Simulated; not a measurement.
Computed results, one entry a study.

**A hypothetical structure for AlPd4**

Symmetry: R-3m, No. 166, trigonal system. The conventional cell has a = 2.825 Å, b = 2.825 Å, c = 32.112 Å, α = 90.00°, β = 90.00°, γ = 120.00°. Nearest to Pd lie 3 Al at 2.52 Å and 9 Pd at 2.82 to 2.83 Å. Pd has 12 Pd at 2.79 to 2.83 Å nearest. Nearest to Al lie 6 Pd at 2.52 Å. Farther neighbours are not listed.

```yaml
method: DFT, r2SCAN, plane-wave PAW, files of the set soft_1, scalar-relativistic, no spin, cell and ions relaxed at zero pressure; PAW set soft_1 (and 1 further level or step)
program: unnamed code
settings_of_one_run: cutoff 500 eV, 11×11×11 k-mesh, Fermi-Dirac occupations, smearing width 0.05 eV, PAW set soft 1
cost: 2 runs, 1.8 min in all on 4 threads of Arm Neoverse V2, shared host (the runs of this entry)
notes: Bands cross the Fermi level, so it is a metal or semimetal at this level. The electron count is odd, which forces that without spin polarisation or a larger cell. The runs have no spin, and magnetism wasn’t tested.
space_group_relaxed: R-3m
conventional_cell: a = 2.825, b = 2.825, c = 32.112 Å; α = 90.0°, β = 90.0°, γ = 120.0°
volume_per_atom: 14.80 Å³ (guess 15.36)
```

AlPd4 relaxes to R-3m with a = 2.825, b = 2.825 and c = 32.112 Å. The guessed volume was 4 % too large.

[Logs are printed without paths, hosts, clocks, repeated set-up lines and the standing remarks that a program may print on its own settings, such as how far it seeks lower states.]

[Hosts, paths, dates, database ids (printed as entryN), source tags and the programs' standing remarks are cut or masked in the printed files.]
